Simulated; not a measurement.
# Cl-GeGe-Cl chair monolayer in a perpendicular field, part 2 of 4

Aim: how the Cl-GeGe-Cl chair monolayer screens a field along its normal, and what the field does to its bands. A positive field points along +c.

Plane-wave DFT, PBE-D3(BJ), built-in PAW (the session's first sound run).

So far. Step 2 (Relaxing the slab): The lattice constant a goes from 3.960 to 4.148 Å.

**3. Atoms held, field 0**

A sawtooth potential applies the field, turning back in the middle of the vacuum. With the dipole correction the typed value is the field outside the slab. The induced dipole is small, so the SCF threshold is tight.

The cell differs from the one that the last finished run ended in (c 34.280 → 23.051 Å).

Input file input.yaml:

```yaml
crystal:
  lattice:
    - [4.1475817566, 0.0, 0.0]
    - [-2.0737908783, 3.5919111655, 0.0]
    - [0.0, 0.0, 23.0506611582]
  atoms:
    - { symbol: Cl, position: [0.6666666667, 0.3333333333, 0.3904443321] }
    - { symbol: Ge, position: [0.6666666667, 0.3333333333, 0.4849781909] }
    - { symbol: Ge, position: [0.3333333333, 0.6666666667, 0.5150218091] }
    - { symbol: Cl, position: [0.3333333333, 0.6666666667, 0.6095556679] }
kpoints:
  mp_grid: { grid: [12, 12, 1] }
  band_path:
    path: [[0, 0, 0], [0.5, 0, 0], [0.33333333, 0.33333333, 0], [0, 0, 0]]
    npoints: 16
hamiltonian:
  xc: pbe
  dispersion: d3bj
scf:
  occupations: { method: fermi_dirac, width: 0.02585 }
  convergence: { dr2_threshold: 1.0e-10 }
efield:
  axis: 3
  dipole_correction: true
  ramp_position: 0.97
  ramp_width: 0.06
  amplitude: 0
output:
  dos: { projected: true, e_range: [-6, 5] }
  bader: true
  write_potential: true
  write_density: true
  volumetric_format: npy
  elf: true
```

Launch:

```bash
$ dft run input.yaml --threads 4 --pin off --max-ram 6144MiB --backend cpu --events-out ev --progress --plain --runs-dir out
```

Numbers of over 12 decimals in the logs are rounded to 6 here.

The log of the run:

```text
[...]
Crystal: 4 atoms, lattice volume = 343.403 Å³
Basis set: ecut = 420 eV, 6611 PW (Γ)
Bands: 26, of which v1, the nominal top of the filled ones, is band 21 counted from 1 (20 counted from 0)
Symmetry: 6 space group operations
k-points: 19 of 144 (time reversal used)
[...]
SCF iter   1: F=—  HF=-10751.783903 eV  |F-HF|=—  |Δ(HF+E_count)|=         —  Δρ=1.29e-3  dr2=1.54e-2  ethr=1.77e-3  p=0.000 e·Å  D=3.49e-15 V/Å  ΔV_dip=-0.00 eV  dr2_dipole=1.76e-9  V_vac-E_F(+/−)=6.30/6.30 eV  ⟨swp⟩=7.2  Hψ=2532  notcnv=0
efield: sawtooth ramp at fractional position 0.9700 (set: `efield.ramp_position`, or a place that a band, a saddle search or an elastic batch's reference lends), width 0.0600; the density the first Hamiltonian is built on has a dipole p = 0.000 e·Å; the dipole correction subtracts the counter field D = 3.49e-15 V/Å, which shifts the + side's vacuum level by -0.00 eV against the − side's; the planar-averaged density in the ramp window peaks in size at 6.3e-6 e/Å³
[...]
SCF iter   2: F=—  HF=-10751.780501 eV  |F-HF|=—  |Δ(HF+E_count)|=   3.40e-3  Δρ=6.63e-4  dr2=1.72e-3  ethr=3.67e-5  p=0.000 e·Å  D=1.22e-5 V/Å  ΔV_dip=-0.00 eV  dr2_dipole=5.72e-9  V_vac-E_F(+/−)=6.13/6.13 eV  ⟨swp⟩=2.9  Hψ=1116  notcnv=0  defer=18
[...]
SCF iter  10: F=-10751.780081 eV  HF=-10751.780081 eV  |F-HF|=1.09e-11  |Δ(HF+E_count)|=  6.73e-11  Δρ=8.95e-8  dr2=3.00e-11  ethr=1.00e-12  p=0.000 e·Å  D=6.54e-8 V/Å  ΔV_dip=-0.00 eV  dr2_dipole=2.02e-13  V_vac-E_F(+/−)=6.08/6.08 eV  ⟨swp⟩=9.1  Hψ=1638  notcnv=0
SCF 1 converged in 10 iterations: F = -10751.780081 eV  dr2 = 3.00e-11
[...]
NSCF: frozen V_eff on 49 k-points
efield: sawtooth ramp at fractional position 0.9700 (kept from the solve that this one continues, or follows in the run), width 0.0600; the density the first Hamiltonian is built on has a dipole p = 0.000 e·Å; the dipole correction subtracts the counter field D = 6.54e-8 V/Å, which shifts the + side's vacuum level by -0.00 eV against the − side's; the planar-averaged density in the ramp window peaks in size at 5.2e-6 e/Å³
[...]
SCF converged after 10 iterations
Free energy (F): -10751.780081 eV
[...]
Internal energy: -10751.779906 eV  (E = F + TS)
E sigma→0 (E₀):  -10751.779993 eV
Entropy (-TS):   -0.000175 eV (-0.044 meV/atom)
Fermi energy:    -2.931246 eV
Dipole field:    D = -0.000000 V/Å  (p = -0.000001 e·Å, saw-weighted, corrected)
Work function:   Φ+ = 6.0796 eV   Φ− = 6.0796 eV
Levels:          The Fermi level and band energies are counted from a zero that moves with the ramp; work functions are not
[...]
--- Band table (eV; the first three rows and the last of 19) ---
  k-point 0: bands = [... 17 lower, -5.1784, -5.1784, -3.0244, -3.0244, -2.8583, -0.9706, 0.7473, 0.7473, ... 1 higher]
  k-point 1: bands = [... 17 lower, -5.2309, -5.1880, -3.8760, -3.1270, -1.9143, -0.9033, 0.7003, 0.9984, ... 1 higher]
  k-point 2: bands = [... 17 lower, -5.3659, -5.2168, -4.5324, -3.3567, -1.2434, -0.7258, 0.9514, 1.6497, ... 1 higher]
  k-point 18: bands = [... 17 lower, -5.7997, -5.4381, -5.4381, -4.7271, 0.7094, 0.7094, 2.6017, 2.6718, ... 1 higher]
--- Bader charges: 4 sites ---
  site symbol  charge [e]  shift [e]
     0     Cl     -0.4945     0.0025
     1     Ge      0.4945     0.0025
     2     Ge      0.4945     0.0025
     3     Cl     -0.4945     0.0025
  estimated error of the sums over rays = 2.2e-4 e
```

It took 19 s on 4 threads of Arm Neoverse V2, shared host; peak memory 0.68 GiB; 73 s of CPU time.

This step gave:

| Property | Result |
| --- | --- |
| energy at zero smearing | -10751.7800 eV |
| dipole along the normal | -7.51e-7 e·Å |
| gap along the path | 0.1661 eV |
| smallest direct gap along the path | 0.1661 eV |
| ionisation energy, upper face | 6.173 eV |
| electron affinity, upper face | 6.007 eV |
| gap, the smaller of path and mesh | 0.1661 eV |

Running mean over a fixed 2.7 Å (it still follows the layers) of the planar mean; the ramp of the sawtooth is left out. Electron's electrostatic potential energy less the Fermi level against z:

z (Å), electron's electrostatic potential energy less the Fermi level (eV) and a bar from the least value:
```
        4       6.08 ##############################
        5       6.08 ##############################
        6       6.07 ##############################
        7       5.73 #############################
        8       3.32 ######################
        9       1.77 #################
       10      -1.43 ########
       11      -3.86 
       12      -3.95 
       13      -1.61 #######
       14       1.67 #################
       15       3.20 #####################
       16       5.67 #############################
       17       6.07 ##############################
       18       6.08 ##############################
       19       6.08 ##############################
       20       6.08 ##############################
```

The density of states has structure finer than the step of the table below, so its rows give means over 0.2 eV, whole bins alone (the curve runs from -6 to 2.05 eV). Peaks (eV: height): -4.40: 7.74, -4.04: 10.9, -3.90: 9.84, -2.83: 20.2, -2.55: 24.0, -2.42: 15.8.

The density of states by energy, zero at the Fermi level of the run, which the smearing sets inside the gap; means over each step:

energy (eV), density of states (states/eV a cell) and a bar:
```
     -4.6        0.0 
     -4.4        3.3 #########
     -4.2        3.4 ##########
     -4.0        5.8 ################
     -3.8        5.7 ################
     -3.6        3.6 ##########
     -3.4        2.1 ######
     -3.2        2.8 ########
     -3.0        1.8 #####
     -2.8        7.7 ######################
     -2.6        9.2 ##########################
     -2.4       10.6 ##############################
     -2.2        3.3 #########
     -2.0        1.0 ###
     -1.8        1.0 ###
     -1.6        1.7 #####
     -1.4        1.6 #####
     -1.2        1.9 #####
     -1.0        2.3 ######
     -0.8        1.3 ####
     -0.6        0.9 ###
     -0.4        0.7 ##
     -0.2        0.5 #
      0.0        0.0 
      0.2        0.0 
      0.4        0.0 
      0.6        0.0 
      0.8        0.1 
      1.0        0.1 
      1.2        0.2 
      1.4        0.5 ##
      1.6        1.1 ###
      1.8        1.7 #####
```

Projected DOS per atom over height of the atomic layer and energy from the Fermi level. Layers: Cl Ge Ge Cl from below.

Values in states/eV, 22 rows by 4 columns, each cell a mean:
```
0.10 0.70 0.70 0.10
0.03 0.43 0.43 0.03
0.00 0.08 0.08 0.00
0.00 0.03 0.03 0.00
0.00 0.02 0.02 0.00
0.00 0.01 0.01 0.00
0.09 0.20 0.20 0.09
0.20 0.30 0.30 0.20
0.52 0.52 0.52 0.52
0.51 0.32 0.32 0.51
0.42 0.16 0.16 0.42
1.17 0.12 0.12 1.17
4.54 0.30 0.30 4.54
1.93 0.38 0.38 1.93
0.63 0.61 0.61 0.63
1.06 0.68 0.68 1.06
1.61 1.00 1.00 1.61
0.82 0.74 0.74 0.82
0.00 0.00 0.00 0.00
0.00 0.00 0.00 0.00
0.00 0.00 0.00 0.00
0.10 0.05 0.05 0.10
```
Columns: height of the atomic layer (Å) from 9 to 14.1 (not evenly spaced); rows upwards: energy from the Fermi level (eV) from -5.96 to 2.05.

The electronic bands at the labelled points (eV, zero at the Fermi level of the run, which the smearing sets inside the gap):

| point | band 18 | band 19 | band 20 | band 21 | band 22 | band 23 | band 24 | band 25 |
| --- | --- | --- | --- | --- | --- | --- | --- | --- |
| Γ | -2.25 | -2.25 | -0.09 | -0.09 | 0.07 | 1.96 | 3.68 | 3.68 |
| halfway | -2.59 | -2.33 | -2.04 | -0.66 | 1.72 | 2.46 | 4.66 | 5.42 |
| M | -2.84 | -2.59 | -2.42 | -1.00 | 1.33 | 3.24 | 3.93 | 6.77 |
| halfway | -2.84 | -2.52 | -2.49 | -1.50 | 2.77 | 3.52 | 3.92 | 5.93 |
| K | -2.87 | -2.51 | -2.51 | -1.80 | 3.64 | 3.64 | 5.53 | 5.60 |
| halfway | -2.55 | -2.49 | -2.10 | -1.06 | 2.56 | 2.90 | 3.80 | 5.30 |
| Γ | -2.25 | -2.25 | -0.09 | -0.09 | 0.07 | 1.96 | 3.68 | 3.68 |

Valence density in the ca plane at fractional y = 0.333, with atoms of Cl and Ge within 0.2 Å of it. It is the smooth field of the valence electrons, not physical close to the nuclei.

Values in e/Å³, 6 rows by 16 columns, each cell a mean:
```
 0  0  0  0  0  0  0  1  0  1  0  0  0  0  0  0
 0  0  0  0  0  0  1  1  3 14  0  0  0  0  0  0
 0  0  0  0  0  0  1  1  2  7  0  0  0  0  0  0
 0  0  0  0  0  0  0  0  0  0  0  0  0  0  0  0
 0  0  0  0  0  0  0  0  0  0  0  0  0  0  0  0
 0  0  0  0  0  0  0  0  0  0  0  0  0  0  0  0
```
Columns run along c (16.0 Å, from fractional 0.09 to 0.78 of the cell), rows up along a (4.1 Å). Atoms in or near the plane, at fractional coordinates: Cl at (0.39, 0.67), Ge at (0.48, 0.67).

Electrostatic potential energy in the ca plane at fractional y = 0.333, with atoms of Cl and Ge within 0.2 Å of it. With pseudopotentials it is smooth inside the atoms' cores, unlike the true potential.

Ten even steps from '0' (-39 eV) to '9' (3 eV), each cell a mean:
```
99999999999999999998898877788999999999999999
99999999999999999742478632368999999999999999
99999999999999998400046300047899999999999999
99999999999999998200036200037899999999999999
99999999999999998500056300147999999999999999
99999999999999999854688643478999999999999999
99999999999999999999999877788999999999999999
99999999999999999999999988888999999999999999
99999999999999999999999998888899999999999999
99999999999999999999999998888899999999999999
99999999999999999999999988888999999999999999
```
Columns run along c (16.0 Å, from fractional 0.09 to 0.78 of the cell; values clipped at the 3rd and 97th percentile), rows up along a (4.1 Å). Atoms in or near the plane, at fractional coordinates: Cl at (0.39, 0.67), Ge at (0.48, 0.67).

ELF in the ca plane at fractional y = 0.333, with atoms of Cl and Ge within 0.2 Å of it. It is the smooth field of the valence electrons, not physical close to the nuclei.

Ten even steps from '0' (0.00) to '9' (0.89), each cell a mean:
```
00000000000000025899852346764101344210000000
00000000000000137999975333454100010000000000
00000000000000147986786310244100000000000000
00000000000000148973686200134200000000000000
00000000000000147997886311244100000000000000
00000000000000137999974334554100111000000000
00000000000000025788742246764102455310000000
00000000000000001344310146763114787531000000
00000000000000000000000135543225888641000000
00000000000000000000000135553225888641000000
00000000000000002455420146763114777531000000
```
Columns run along c (16.0 Å, from fractional 0.09 to 0.78 of the cell), rows up along a (4.1 Å). Atoms in or near the plane, at fractional coordinates: Cl at (0.39, 0.67), Ge at (0.48, 0.67).

The gap is 0.17 eV, with the valence edge 6.17 eV and the conduction edge 6.01 eV under the upper vacuum level.

**4. Atoms held, field 0.1 V/Å**

Changes to input.yaml since step 3:

```diff
@@ -26,6 +26,4 @@
   ramp_width: 0.06
-  amplitude: 0
+  amplitude: 0.1
 output:
-  dos: { projected: true, e_range: [-6, 5] }
-  bader: true
   write_potential: true
@@ -33,2 +31 @@
   volumetric_format: npy
-  elf: true
```

The log of the run:

```text
[...]
Crystal: 4 atoms, lattice volume = 343.403 Å³
Basis set: ecut = 420 eV, 6611 PW (Γ)
Bands: 26, of which v1, the nominal top of the filled ones, is band 21 counted from 1 (20 counted from 0)
Symmetry: 6 space group operations
k-points: 19 of 144 (time reversal used)
[...]
k-point 0: bands = [... 17 lower, -5.1757, -5.1757, -3.0245, -3.0245, -2.8585, -0.9714, 0.7471, 0.7471, ... 1 higher]
  k-point 1: bands = [... 17 lower, -5.2296, -5.1858, -3.8759, -3.1270, -1.9145, -0.9041, 0.7001, 0.9982, ... 1 higher]
  k-point 2: bands = [... 17 lower, -5.3662, -5.2152, -4.5319, -3.3567, -1.2437, -0.7265, 0.9511, 1.6495, ... 1 higher]
  k-point 18: bands = [... 17 lower, -5.8005, -5.4648, -5.4112, -4.7265, 0.6977, 0.7203, 2.6012, 2.6661, ... 1 higher]
[key lines of the parts left out:]
SCF converged after 12 iterations
Free energy (F): -10751.782439 eV
Fermi energy:    -2.931411 eV
Dipole field:    D = 0.024847 V/Å  (p = 0.047153 e·Å, saw-weighted, corrected)
```

Run time: 9.5 s. Hardware: 4 threads; peak memory 0.62 GiB.

The dipole is 0.0472 e·Å, and the gap 0.166 eV.

**5. Single point, field -0.1 V/Å**

Changes to input.yaml since step 4:

```diff
@@ -26,3 +26,3 @@
   ramp_width: 0.06
-  amplitude: 0.1
+  amplitude: -0.1
 output:
```

The log of the run:

```text
[...]
Crystal: 4 atoms, lattice volume = 343.403 Å³
Basis set: ecut = 420 eV, 6611 PW (Γ)
Bands: 26, of which v1, the nominal top of the filled ones, is band 21 counted from 1 (20 counted from 0)
Symmetry: 6 space group operations
k-points: 19 of 144 (time reversal used)
[...]
k-point 0: bands = [... 17 lower, -5.1757, -5.1757, -3.0245, -3.0245, -2.8585, -0.9714, 0.7471, 0.7471, ... 1 higher]
  k-point 1: bands = [... 17 lower, -5.2296, -5.1858, -3.8759, -3.1270, -1.9145, -0.9041, 0.7001, 0.9982, ... 1 higher]
  k-point 2: bands = [... 17 lower, -5.3662, -5.2152, -4.5319, -3.3567, -1.2437, -0.7265, 0.9511, 1.6495, ... 1 higher]
  k-point 18: bands = [... 17 lower, -5.8005, -5.4648, -5.4112, -4.7265, 0.6977, 0.7203, 2.6012, 2.6661, ... 1 higher]
[key lines of the parts left out:]
SCF converged after 12 iterations
Free energy (F): -10751.782439 eV
Fermi energy:    -2.931411 eV
Dipole field:    D = -0.024847 V/Å  (p = -0.047153 e·Å, saw-weighted, corrected)
```

Elapsed: 9.6 s, on 4 threads; peak memory 0.62 GiB.

The dipole is -0.0472 e·Å, and the gap 0.166 eV.

**6. Single point, field 0.2 V/Å**

Changes to input.yaml since step 5:

```diff
@@ -26,3 +26,3 @@
   ramp_width: 0.06
-  amplitude: -0.1
+  amplitude: 0.2
 output:
```

The log of the run:

```text
[...]
Crystal: 4 atoms, lattice volume = 343.403 Å³
Basis set: ecut = 420 eV, 6611 PW (Γ)
Bands: 26, of which v1, the nominal top of the filled ones, is band 21 counted from 1 (20 counted from 0)
Symmetry: 6 space group operations
k-points: 19 of 144 (time reversal used)
[...]
k-point 0: bands = [... 17 lower, -5.1682, -5.1682, -3.0248, -3.0248, -2.8592, -0.9736, 0.7465, 0.7465, ... 1 higher]
  k-point 1: bands = [... 17 lower, -5.2259, -5.1791, -3.8758, -3.1273, -1.9152, -0.9063, 0.6993, 0.9976, ... 1 higher]
  k-point 2: bands = [... 17 lower, -5.3671, -5.2105, -4.5302, -3.3568, -1.2443, -0.7284, 0.9501, 1.6488, ... 1 higher]
  k-point 18: bands = [... 17 lower, -5.8031, -5.4914, -5.3842, -4.7246, 0.6853, 0.7305, 2.5998, 2.6597, ... 1 higher]
[key lines of the parts left out:]
SCF converged after 12 iterations
Free energy (F): -10751.789512 eV
Fermi energy:    -2.931900 eV
Dipole field:    D = 0.049697 V/Å  (p = 0.094313 e·Å, saw-weighted, corrected)
```

It took 9.5 s on 4 threads; peak memory 0.62 GiB.

The dipole is 0.0943 e·Å, and the gap 0.166 eV.

**7. Single point, field -0.2 V/Å**

Changes to input.yaml since step 6:

```diff
@@ -26,3 +26,3 @@
   ramp_width: 0.06
-  amplitude: 0.2
+  amplitude: -0.2
 output:
```

The log of the run:

```text
[...]
Crystal: 4 atoms, lattice volume = 343.403 Å³
Basis set: ecut = 420 eV, 6611 PW (Γ)
Bands: 26, of which v1, the nominal top of the filled ones, is band 21 counted from 1 (20 counted from 0)
Symmetry: 6 space group operations
k-points: 19 of 144 (time reversal used)
[...]
k-point 0: bands = [... 17 lower, -5.1682, -5.1682, -3.0248, -3.0248, -2.8592, -0.9736, 0.7465, 0.7465, ... 1 higher]
  k-point 1: bands = [... 17 lower, -5.2259, -5.1791, -3.8758, -3.1273, -1.9152, -0.9063, 0.6993, 0.9976, ... 1 higher]
  k-point 2: bands = [... 17 lower, -5.3671, -5.2105, -4.5302, -3.3568, -1.2443, -0.7284, 0.9501, 1.6488, ... 1 higher]
  k-point 18: bands = [... 17 lower, -5.8031, -5.4914, -5.3842, -4.7246, 0.6853, 0.7305, 2.5998, 2.6597, ... 1 higher]
[key lines of the parts left out:]
SCF converged after 12 iterations
Free energy (F): -10751.789512 eV
Fermi energy:    -2.931900 eV
Dipole field:    D = -0.049697 V/Å  (p = -0.094313 e·Å, saw-weighted, corrected)
```

It took 9.9 s on 4 threads; peak memory 0.62 GiB; 38 s of CPU time.

The dipole is -0.0943 e·Å, and the gap 0.166 eV.

**8. Atoms held, field 0.35 V/Å**

Changes to input.yaml since step 7:

```diff
@@ -26,4 +26,6 @@
   ramp_width: 0.06
-  amplitude: -0.2
+  amplitude: 0.35
 output:
+  dos: { projected: true, e_range: [-6, 5] }
+  bader: true
   write_potential: true
@@ -31 +33,2 @@
   volumetric_format: npy
+  elf: true
```

The log of the run:

```text
[...]
Crystal: 4 atoms, lattice volume = 343.403 Å³
Basis set: ecut = 420 eV, 6611 PW (Γ)
Bands: 26, of which v1, the nominal top of the filled ones, is band 21 counted from 1 (20 counted from 0)
Symmetry: 6 space group operations
k-points: 19 of 144 (time reversal used)
[...]
k-point 2: bands = [... 17 lower, -5.3696, -5.1983, -4.5256, -3.3571, -1.2462, -0.7339, 0.9471, 1.6470, ... 1 higher]
  k-point 18: bands = [... 17 lower, -5.8101, -5.5307, -5.3439, -4.7195, 0.6651, 0.7444, 2.5959, 2.6489, ... 1 higher]
--- Bader charges: 4 sites ---
  site symbol  charge [e]  shift [e]
     0     Cl     -0.5146     0.0025
     1     Ge      0.4890     0.0026
     2     Ge      0.4995     0.0025
     3     Cl     -0.4739     0.0025
  estimated error of the sums over rays = 2.1e-4 e
[key lines of the parts left out:]
SCF converged after 12 iterations
Free energy (F): -10751.808966 eV
Fermi energy:    -2.933257 eV
Dipole field:    D = 0.086986 V/Å  (p = 0.165080 e·Å, saw-weighted, corrected)
```

Wall time 20 s (4 threads); peak memory 0.65 GiB.

The dipole is 0.165 e·Å, and the gap 0.165 eV.

[end of part 2 of 4]

[Logs are printed without paths, hosts, clocks, repeated set-up lines and the standing remarks that a program may print on its own settings, such as how far it seeks lower states.]

[Hosts, paths, dates, database ids (printed as entryN), source tags and the programs' standing remarks are cut or masked in the printed files.]

[Maps of the electrostatic potential energy from the program leave out the sawtooth potential of an applied field or a dipole correction, so their vacuum need not be flat; planar profiles and work functions include it.]

[The density of states shown here was stored with 400 of the rows of the run's finer table, so its peaks can read low, often by over a quarter, or be missed, and its means over a window can be off by a tenth or more.]
